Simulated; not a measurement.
# Metal on semiconductor: Si/CdCl2/Ca, part 2 of 3

Aim: where the metal's Fermi level sits in the semiconductor's gap in Si/CdCl2/Ca, and what the stack passes. The semiconductor is Si diamond(111), undoped, with its far face capped by hydrogen, and the metal is Ca fcc(111), with CdCl2 1T layers between them (two layers in the relaxed core). After relaxation the nearest pair at the metal is Ca–Cl at 2.80 Å, along the normal. The common net has a side of 3.86 Å, which strains the semiconductor by -0.2 %, the layer between by +0.0 % and the metal by -1.1 %, against typed lattice constants near PBE's. The first steps treat the bulk crystals alone.

PBE+D3(BJ) DFT, plane waves, PAW files (the session's first sound run).

So far. Step 4 (Relaxation): The largest force component on a free atom ends at 0.035 eV/Å. At one or more of this run's solves the program warned of density in the dipole ramp over its bound, where dipole, forces and levels can be off. Step 5 (T(E) from the semiconductor into the metal, atomic …): The semiconductor's channels close between -0.20 and +0.35 eV. In the worse lead the potential repeats within 7.6 meV, which the program lets pass.

## (6) T(E) from the semiconductor into the metal, atomic planes in the barrier 6, gap between the electrodes 15.1 Å

System of this step: Si/CdCl2/Ca. The cell holds 28 atoms: 12 Si, 4 Cl, 2 Cd, 9 Ca and 1 H. Cell: a = 3.860 Å, b = 3.860 Å, c = 71.750 Å, α = 90.0°, β = 90.0°, γ = 120.0°. Regions: left electrode, 12 atoms (12 Si); barrier, 6 atoms (4 Cl and 2 Cd); right electrode, 9 atoms (9 Ca). Vacuum lies along c.

A thicker layer between them.

input.yaml

```yaml
crystal:
  lattice:
    - [3.86, 0.0, 0.0]
    - [-1.93, 3.3428580586, 0.0]
    - [0.0, 0.0, 71.7497521472]
  atoms:
    - { symbol: Si, position: [0.0, 0.0, 0.1184673082] }
    - { symbol: Si, position: [0.33333333, 0.66666667, 0.1292248401] }
    - { symbol: Si, position: [0.33333333, 0.66666667, 0.1619643807] }
    - { symbol: Si, position: [0.66666667, 0.33333333, 0.1727219126] }
    - { symbol: Si, position: [0.66666667, 0.33333333, 0.2054614532] }
    - { symbol: Si, position: [0.0, 0.0, 0.2162189852] }
    - { symbol: Si, position: [0.0, 0.0, 0.2489585258] }
    - { symbol: Si, position: [0.33333333, 0.66666667, 0.2597160577] }
[... 16 atom lines left out ...]
    - { symbol: Ca, position: [0.33333333, 0.66666667, 0.815331487] }
    - { symbol: Ca, position: [0.66666667, 0.33333333, 0.8588850872] }
    - { symbol: Ca, position: [0.0, 0.0, 0.9024386874] }
    - { symbol: H, position: [0.0, 0.0, 0.0975613126] }
kpoints:
  mp_grid: { grid: [8, 8, 1] }
scf:
  occupations: { method: fermi_dirac, width: 0.1 }
  max_iter: 150
hamiltonian:
  xc: pbe
efield:
  axis: 3
  dipole_correction: true
output:
  transmission:
    kmesh: [12, 12]
    e_range: [-2.5, 2.5]
    de: 0.05
    leads: [[4, 6], [23, 24]]
  dos: { projected: true, e_range: [-6, 5], de: 0.05 }
  write_potential: true
  write_density: true
  volumetric_format: npy
```

Command:

```bash
$ dft run input.yaml --threads 4 --pin off --max-ram 12288MiB --backend cpu --events-out ev --progress --plain --runs-dir out
```

Elapsed: 3.8 min, on 4 threads of Arm Neoverse V1, shared host; peak memory 3.1 GiB.

This step gave:

```
free energy                      : -44829.1026 eV
Fermi energy                     : 4.337 eV
potential step in the lower lead : 4.4 meV
potential step in the upper lead : 7.5 meV
```

One spin. Transmission, zone mean against energy, zero at the Fermi level:

| energy (eV) | transmission, zone mean |
| --- | --- |
| -2.400 | 3.8e-5 |
| -2.200 | 3.9e-5 |
| -2.000 | 4.3e-5 |
| -1.800 | 4.8e-5 |
| -1.600 | 5.8e-5 |
| -1.400 | 7.6e-5 |
| -1.200 | 1.1e-4 |
| -1.000 | 1.3e-4 |
| -0.800 | 2.4e-5 |
| -0.600 | 0 |
| -0.400 | 0 |
| -0.200 | 0 |
| 0.000 | 0 |
| 0.200 | 0 |
| 0.400 | 1.4e-5 |
| 0.600 | 4.4e-5 |
| 0.800 | 3.4e-5 |
| 1.000 | 1.9e-4 |
| 1.200 | 0.0169 |
| 1.300 | 0.0219 |
| 1.400 | 0.0380 |
| 1.600 | 2.5e-4 |
| 1.800 | 1.2e-4 |
| 2.000 | 1.2e-4 |
| 2.200 | 1.3e-4 |
| 2.400 | 3.6e-4 |

One spin. Open channels, zone mean against energy, zero at the Fermi level:

| energy (eV) | lower lead | upper lead |
| --- | --- | --- |
| -2.400 | 1.76 | 0.424 |
| -2.200 | 1.59 | 0.507 |
| -2.000 | 1.59 | 0.590 |
| -1.800 | 1.30 | 0.590 |
| -1.600 | 1.34 | 0.632 |
| -1.400 | 0.938 | 0.757 |
| -1.200 | 0.604 | 0.840 |
| -1.000 | 0.562 | 0.861 |
| -0.800 | 0.312 | 0.896 |
| -0.600 | 0.146 | 0.896 |
| -0.400 | 0.104 | 0.833 |
| -0.200 | 0 | 0.667 |
| 0.000 | 0 | 1.11 |
| 0.200 | 0 | 0.778 |
| 0.400 | 0.0625 | 1.07 |
| 0.600 | 0.208 | 1.38 |
| 0.800 | 0.375 | 1.05 |
| 1.000 | 0.75 | 1.30 |
| 1.200 | 0.840 | 1.11 |
| 1.400 | 1.24 | 1.07 |
| 1.600 | 1.40 | 0.944 |
| 1.800 | 1.90 | 0.903 |
| 2.000 | 2.15 | 0.778 |
| 2.200 | 2.40 | 0.611 |
| 2.400 | 2.03 | 0.556 |

Projected DOS an atom over height of the atomic layer and energy from the Fermi level. Layers: H Si Si Si Si Si Si Si Si Si Si Si Si Cl Cd Cl Cl Cd Cl Ca Ca Ca Ca Ca Ca Ca Ca Ca; projections on atoms miss part of the total, and the computed bands can run out at the top of the range; a column is the mean of 2 neighbouring layers, the last of those left over.

Ten even steps from '_' (0.00 states/eV) to '@' (2.04 states/eV), each cell a mean:
```
__......____..==____________
____________________________
________________==__________
__________..--__==..________
____________==____..........
__________________..::::::::
__________________..::::--::
__........________..--------
..::::::::..________::..::..
..--------::..______......::
..----::----..______::::::::
..--::::::--..______........
::==--==--==..______........
..----::----..______......__
::::--::::--..______________
..::::----::%%@@____________
::::..::::::++**::__________
::::::....__==--@@==________
____________++==**++________
__________..++==--==________
____________----==##________
____________--::--++________
```
Columns: height of the atomic layer (Å) from 7.75 to 63.2 (not evenly spaced); rows upwards: energy from the Fermi level (eV) from -6 to 1.3.

The semiconductor's channels close between -0.25 and +0.30 eV. In the worse lead the potential repeats within 7.5 meV, which the program lets pass. At one or more of this run's solves the program warned of density in the dipole ramp over its bound, where dipole, forces and levels can be off.

## (7) The contact's transmission, atomic planes in the barrier 9, gap between the electrodes 20.88 Å

System of this step: Si/CdCl2/Ca. The cell holds 31 atoms: 12 Si, 6 Cl, 3 Cd, 9 Ca and 1 H. Cell: a = 3.860 Å, b = 3.860 Å, c = 77.533 Å, α = 90.0°, β = 90.0°, γ = 120.0°. Regions: left electrode, 12 atoms (12 Si); barrier, 9 atoms (6 Cl and 3 Cd); right electrode, 9 atoms (9 Ca). Vacuum lies along c.

input.yaml

```yaml
crystal:
  lattice:
    - [3.86, 0.0, 0.0]
    - [-1.93, 3.3428580586, 0.0]
    - [0.0, 0.0, 77.5334149055]
  atoms:
    - { symbol: Si, position: [0.0, 0.0, 0.1096301512] }
    - { symbol: Si, position: [0.33333333, 0.66666667, 0.119585217] }
    - { symbol: Si, position: [0.33333333, 0.66666667, 0.1498825273] }
    - { symbol: Si, position: [0.66666667, 0.33333333, 0.1598375931] }
    - { symbol: Si, position: [0.66666667, 0.33333333, 0.1901349033] }
    - { symbol: Si, position: [0.0, 0.0, 0.2000899691] }
    - { symbol: Si, position: [0.0, 0.0, 0.2303872794] }
    - { symbol: Si, position: [0.33333333, 0.66666667, 0.2403423452] }
[... 19 atom lines left out ...]
    - { symbol: Ca, position: [0.33333333, 0.66666667, 0.8291069721] }
    - { symbol: Ca, position: [0.66666667, 0.33333333, 0.8694116591] }
    - { symbol: Ca, position: [0.0, 0.0, 0.9097163461] }
    - { symbol: H, position: [0.0, 0.0, 0.0902836539] }
kpoints:
  mp_grid: { grid: [8, 8, 1] }
scf:
  occupations: { method: fermi_dirac, width: 0.1 }
  max_iter: 150
hamiltonian:
  xc: pbe
efield:
  axis: 3
  dipole_correction: true
output:
  transmission:
    kmesh: [12, 12]
    e_range: [-2.5, 2.5]
    de: 0.05
    leads: [[4, 6], [26, 27]]
  dos: { projected: true, e_range: [-6, 5], de: 0.05 }
  write_potential: true
  write_density: true
  volumetric_format: npy
```

Wall time 4.6 min (4 threads); peak memory 3.8 GiB.

One spin. The transmission, zone mean by energy, zero at the Fermi level:

| energy (eV) | transmission, zone mean |
| --- | --- |
| -2.400 | 8.7e-7 |
| -2.200 | 8.1e-7 |
| -2.000 | 8.7e-7 |
| -1.800 | 9.8e-7 |
| -1.600 | 1.2e-6 |
| -1.400 | 1.8e-6 |
| -1.200 | 2.8e-6 |
| -1.000 | 3.8e-6 |
| -0.800 | 2.6e-7 |
| -0.600 | 0 |
| -0.400 | 0 |
| -0.200 | 0 |
| 0.000 | 0 |
| 0.200 | 0 |
| 0.400 | 2.8e-7 |
| 0.600 | 1.5e-6 |
| 0.800 | 1.1e-6 |
| 1.000 | 2.2e-5 |
| 1.200 | 0.0725 |
| 1.400 | 0.00184 |
| 1.450 | 0.0212 |
| 1.600 | 3.5e-5 |
| 1.800 | 4.3e-6 |
| 2.000 | 5.2e-6 |
| 2.200 | 3.7e-6 |
| 2.400 | 2.4e-5 |

The semiconductor's channels close between -0.25 and +0.30 eV. In the worse lead the potential repeats within 7.5 meV, which the program lets pass. At one or more of this run's solves the program warned of density in the dipole ramp over its bound, where dipole, forces and levels can be off.

## (8) The series together

Times are for 4 threads of Arm Neoverse V1, shared host. Results by setting:

| no. | gap between the electrodes (Å) | potential step in the lower lead (meV) | time | memory (GiB) |
| --- | --- | --- | --- | --- |
| 1 | 9.32 | 7.2 | 3.5 min | 2.6 |
| 2 | 15.1 | 4.4 | 3.8 min | 3.1 |
| 3 | 20.88 | 3.2 | 4.6 min | 3.8 |

The runs together. The transmission, zone mean by energy, zero at the Fermi level:

| energy (eV) | 9.32 | 15.1 | 20.88 |
| --- | --- | --- | --- |
| -2.400 | 0.00267 | 3.8e-5 | 8.7e-7 |
| -2.200 | 0.00294 | 3.9e-5 | 8.1e-7 |
| -2.000 | 0.00305 | 4.3e-5 | 8.7e-7 |
| -1.800 | 0.00328 | 4.8e-5 | 9.8e-7 |
| -1.600 | 0.00345 | 5.8e-5 | 1.2e-6 |
| -1.400 | 0.00386 | 7.6e-5 | 1.8e-6 |
| -1.200 | 0.00452 | 1.1e-4 | 2.8e-6 |
| -1.000 | 0.00406 | 1.3e-4 | 3.8e-6 |
| -0.800 | 0.00223 | 2.4e-5 | 2.6e-7 |
| -0.600 | 2.7e-4 | 0 | 0 |
| -0.400 | 0 | 0 | 0 |
| -0.200 | 0 | 0 | 0 |
| 0.000 | 0 | 0 | 0 |
| 0.200 | 0 | 0 | 0 |
| 0.400 | 0.00105 | 1.4e-5 | 2.8e-7 |
| 0.500 | 0.00833 | 2.4e-5 | 6.5e-7 |
| 0.600 | 0.00488 | 4.4e-5 | 1.5e-6 |
| 0.800 | 3.8e-4 | 3.4e-5 | 1.1e-6 |
| 1.000 | 0.00336 | 1.9e-4 | 2.2e-5 |
| 1.200 | 0.0208 | 0.0169 | 0.0725 |
| 1.400 | 0.0482 | 0.0380 | 0.00184 |
| 1.450 | 0.0830 | 0.00531 | 0.0212 |
| 1.600 | 0.0111 | 2.5e-4 | 3.5e-5 |
| 1.800 | 0.00545 | 1.2e-4 | 4.3e-6 |
| 2.000 | 0.00563 | 1.2e-4 | 5.2e-6 |
| 2.200 | 0.00613 | 1.3e-4 | 3.7e-6 |
| 2.400 | 0.00875 | 3.6e-4 | 2.4e-5 |

## (9) The first cell with another functional

This step: PBEsol DFT, plane waves, PAW files; ballistic transmission by layer matching between semi-infinite leads.

System of this step: Si/CdCl2/Ca. The cell holds 25 atoms: 12 Si, 2 Cl, 1 Cd, 9 Ca and 1 H. Cell: a = 3.860 Å, b = 3.860 Å, c = 65.966 Å, α = 90.0°, β = 90.0°, γ = 120.0°. Regions: left electrode, 12 atoms (12 Si); barrier, 3 atoms (2 Cl and 1 Cd); right electrode, 9 atoms (9 Ca). Vacuum lies along c.

The first cell is run again with another functional of like gap, which tests the alignment more than the gap.

input.yaml

```yaml
crystal:
  lattice:
    - [3.86, 0.0, 0.0]
    - [-1.93, 3.3428580586, 0.0]
    - [0.0, 0.0, 65.966089389]
  atoms:
    - { symbol: Si, position: [0.0, 0.0, 0.1288540836] }
    - { symbol: Si, position: [0.33333333, 0.66666667, 0.1405547962] }
    - { symbol: Si, position: [0.33333333, 0.66666667, 0.1761648186] }
    - { symbol: Si, position: [0.66666667, 0.33333333, 0.1878655312] }
    - { symbol: Si, position: [0.66666667, 0.33333333, 0.2234755536] }
    - { symbol: Si, position: [0.0, 0.0, 0.2351762661] }
    - { symbol: Si, position: [0.0, 0.0, 0.2707862886] }
    - { symbol: Si, position: [0.33333333, 0.66666667, 0.2824870011] }
[... 13 atom lines left out ...]
    - { symbol: Ca, position: [0.33333333, 0.66666667, 0.7991404347] }
    - { symbol: Ca, position: [0.66666667, 0.33333333, 0.8465126535] }
    - { symbol: Ca, position: [0.0, 0.0, 0.8938848723] }
    - { symbol: H, position: [0.0, 0.0, 0.1061151277] }
kpoints:
  mp_grid: { grid: [8, 8, 1] }
scf:
  occupations: { method: fermi_dirac, width: 0.1 }
  max_iter: 150
hamiltonian:
  xc: pbesol
efield:
  axis: 3
  dipole_correction: true
output:
  transmission:
    kmesh: [12, 12]
    e_range: [-2.5, 2.5]
    de: 0.05
    leads: [[4, 6], [20, 21]]
  dos: { projected: true, e_range: [-6, 5], de: 0.05 }
  write_potential: true
  write_density: true
  volumetric_format: npy
```

The job ended after 3.2 min (4 threads; peak memory 2.6 GiB).

This step gave:

```
free energy                      : -33924.3608 eV
Fermi energy                     : 3.949 eV
potential step in the lower lead : 6.6 meV
potential step in the upper lead : 7.4 meV
```

One spin. The transmission, zone mean by energy, zero at the Fermi level:

| energy (eV) | transmission, zone mean |
| --- | --- |
| -2.50 | 0.00300 |
| -2.35 | 0.00311 |
| -2.25 | 0.00320 |
| -2.10 | 0.00338 |
| -1.95 | 0.00363 |
| -1.80 | 0.00380 |
| -1.70 | 0.00387 |
| -1.55 | 0.00418 |
| -1.40 | 0.00459 |
| -1.30 | 0.00484 |
| -1.15 | 0.00553 |
| -1.00 | 0.00529 |
| -0.90 | 0.00314 |
| -0.75 | 0.00259 |
| -0.60 | 5.7e-4 |
| -0.45 | 0 |
| -0.35 | 0 |
| -0.20 | 0 |
| -0.05 | 0 |
| 0.00 | 0 |
| 0.05 | 0 |
| 0.20 | 0 |
| 0.35 | 0.00287 |
| 0.45 | 0.0252 |
| 0.60 | 0.00690 |
| 0.75 | 3.3e-4 |
| 0.90 | 0.00347 |
| 1.00 | 0.00427 |
| 1.15 | 0.0146 |
| 1.30 | 0.0388 |
| 1.40 | 0.0590 |
| 1.45 | 0.0959 |
| 1.55 | 0.0199 |
| 1.70 | 0.00815 |
| 1.80 | 0.00632 |
| 1.95 | 0.00622 |
| 2.10 | 0.00717 |
| 2.25 | 0.00611 |
| 2.35 | 0.00892 |
| 2.45 | 0.0180 |
| 2.50 | 0.0134 |

One spin. Open channels, zone mean against energy, zero at the Fermi level:

| energy (eV) | lower lead | upper lead |
| --- | --- | --- |
| -2.50 | 1.59 | 0.382 |
| -2.35 | 1.76 | 0.424 |
| -2.25 | 1.72 | 0.424 |
| -2.10 | 1.59 | 0.507 |
| -1.95 | 1.59 | 0.590 |
| -1.80 | 1.55 | 0.590 |
| -1.70 | 1.30 | 0.632 |
| -1.55 | 1.34 | 0.632 |
| -1.40 | 1.04 | 0.757 |
| -1.30 | 0.938 | 0.757 |
| -1.15 | 0.729 | 0.840 |
| -1.00 | 0.646 | 0.861 |
| -0.90 | 0.562 | 0.854 |
| -0.75 | 0.312 | 0.896 |
| -0.60 | 0.312 | 0.896 |
| -0.45 | 0.146 | 0.833 |
| -0.35 | 0.146 | 0.833 |
| -0.20 | 0.00694 | 0.667 |
| -0.05 | 0 | 0.944 |
| 0.00 | 0 | 1.11 |
| 0.05 | 0 | 0.903 |
| 0.20 | 0 | 0.778 |
| 0.35 | 0.0625 | 0.986 |
| 0.45 | 0.125 | 1.07 |
| 0.60 | 0.292 | 1.34 |
| 0.75 | 0.333 | 0.965 |
| 0.90 | 0.583 | 1.09 |
| 1.00 | 0.75 | 1.30 |
| 1.15 | 0.840 | 1.40 |
| 1.30 | 0.944 | 1.15 |
| 1.40 | 1.24 | 1.07 |
| 1.55 | 1.40 | 1.07 |
| 1.70 | 1.53 | 0.944 |
| 1.80 | 1.90 | 0.903 |
| 1.95 | 1.99 | 0.819 |
| 2.10 | 2.15 | 0.653 |
| 2.25 | 2.36 | 0.507 |
| 2.35 | 2.29 | 0.542 |
| 2.50 | 1.95 | 0.840 |

Projected DOS an atom over height of the atomic layer and energy from the Fermi level. Layers: H Si Si Si Si Si Si Si Si Si Si Si Si Cl Cd Cl Ca Ca Ca Ca Ca Ca Ca Ca Ca; projections on atoms miss part of the total, and the computed bands can run out at the top of the range; a column is the mean of 2 neighbouring layers, the last of those left over.

Ten even steps from '0' (0.00 states/eV) to '9' (2.13 states/eV), each cell a mean:
```
0111000000000
0000002200000
0000001300000
0000003110000
0000004121112
0000000022222
0011000022222
0111110023332
1222210011111
1333321011112
1332331012121
1323231011111
2433341011111
1222221001000
1222231000000
2223323000000
3222217300000
1111009600000
0000002300000
0000004600000
0000004600000
0000002400000
```
Columns: height of the atomic layer (Å) from 7.75 to 59.0 (not evenly spaced); rows upwards: energy from the Fermi level (eV) from -6 to 1.2.

The semiconductor's channels close between -0.20 and +0.30 eV. In the worse lead the potential repeats within 7.4 meV, which the program lets pass. At one or more of this run's solves the program warned of density in the dipole ramp over its bound, where dipole, forces and levels can be off.

(Continued in part 3 of 3.)

[Logs are printed without paths, hosts, clocks, repeated set-up lines and the standing remarks that a program may print on its own settings, such as how far it seeks lower states.]

[Hosts, paths, dates, database ids (printed as entryN), source tags and the programs' standing remarks are cut or masked in the printed files.]
